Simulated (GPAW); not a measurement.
Two runs on Si2MoN4 (MoSi2N4-type monolayer).

The cell holds 7 atoms: 1 Mo, 4 N and 2 Si. Cell: a = 2.866 Å, b = 2.866 Å, c = 17.900 Å, α = 90.0°, β = 90.0°, γ = 120.0°. Vacuum lies along c.

```xyz
7
Lattice="2.8663 0.0000 0.0000 -1.4332 2.4823 0.0000 0.0000 0.0000 17.9000" Properties=species:S:1:pos:R:3
Mo    0.0000    0.0000    8.9500
N     0.0000    1.6549   10.1750
N     0.0000    1.6549    7.7250
Si    0.0000    1.6549   11.9105
Si    0.0000    1.6549    5.9895
N     1.4332    0.8274   12.4173
N     1.4332    0.8274    5.4827
```

The structure was relaxed with LDA. The runs that relaxed it are not among those shown.

The first (GPAW, one-shot HSE06 on LDA, PAW, 12×12×1 mesh, static) moved the gap on the mesh from 1.76 eV to 2.42 eV.

Q: What gap does the second give (GPAW, one-shot Hartree-Fock on LDA, PAW, 12×12×1 mesh, static)?

7.05 eV, that is +4.64 eV from the first. Without screening, exchange opens the gap far too much.

Wall times in the study that this comes from, which may hold more runs than are used here (GPAW, Si2MoN4, 7 atoms, k-mesh 12×12×1, cutoff 600 eV), all on 16 MPI ranks of Arm Neoverse V2, shared host:

| run | level | wall time |
| --- | --- | --- |
| SCF | LDA | 11 s |
| hybrid levels | HSE06 on LDA | 5 s |
| hybrid levels | Hartree-Fock on LDA | 5.7 s |

Each time is that of one step. Some steps read the files of earlier runs, which need not all be listed here.

[Paths, hosts, dates, memory and timing lines, banners, echoed tables and standing remarks are left out of the program output.]

[Logs are printed without paths, hosts, clocks, repeated set-up lines and the standing remarks that a program may print on its own settings, such as how far it seeks lower states.]

[Runs of the session that timed out or met a known fault of the program may be left out.]

[Hosts, paths, dates, database ids (printed as entryN), source tags and the programs' standing remarks are cut or masked in the printed files.]
